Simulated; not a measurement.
### How much does Rh in Au(111), 2x2 scatter?

The cell holds 44 atoms: 43 Au and 1 Rh. Cell: a = 5.768 Å, b = 5.768 Å, c = 25.954 Å, α = 86.8°, β = 93.2°, γ = 120.0°. It derives from Au. Regions: lead, 24 atoms (24 Au); scattering region, 20 atoms (19 Au and 1 Rh). The structure is stacked along c, and the current runs across the ab planes.

| Item | Value |
| --- | --- |
| method | plane-wave DFT, PBE, PAW files; ballistic transport by layer matching (Landauer), zero bias; PAW set soft_1 (and 1 further level or step) |
| program | unnamed code |
| settings of one run | cutoff 420 eV, 5×5×1 k-mesh, Fermi-Dirac occupations, smearing width 0.1 eV, face Au(111), defect Rh, site substitutional, lateral cell 2x2, PAW set soft 1 |
| cost | 1 run, 6.6 min in all on 4 threads of Intel Xeon Platinum 8488C (Sapphire Rapids), shared host (the runs of this entry) |
| notes | Spin-orbit coupling is left out, which matters for Au. |
| share of channels that pass, rigid | 0.837 |
| area resistance, rigid | 0.228 fΩ m² |
| resistivity per at.% from the area resistance, times 3/4, rigid | 2.90 µΩ cm |

The plane of defects adds 0.23 fΩ m². Scaled to one atomic per cent that is 3.9 µΩ cm as it stands and 2.9 with the factor 3/4 for isotropic scattering on a spherical Fermi surface; with the reflection in place of the resistance taken as linear in the density it would be 2.4. These are rough estimates of the dilute value, not bounds. One Rh in each 2x2 cell reflects 16 % of the lead's channels.

[Hosts, paths, dates, database ids (printed as entryN), source tags and the programs' standing remarks are cut or masked in the printed files.]
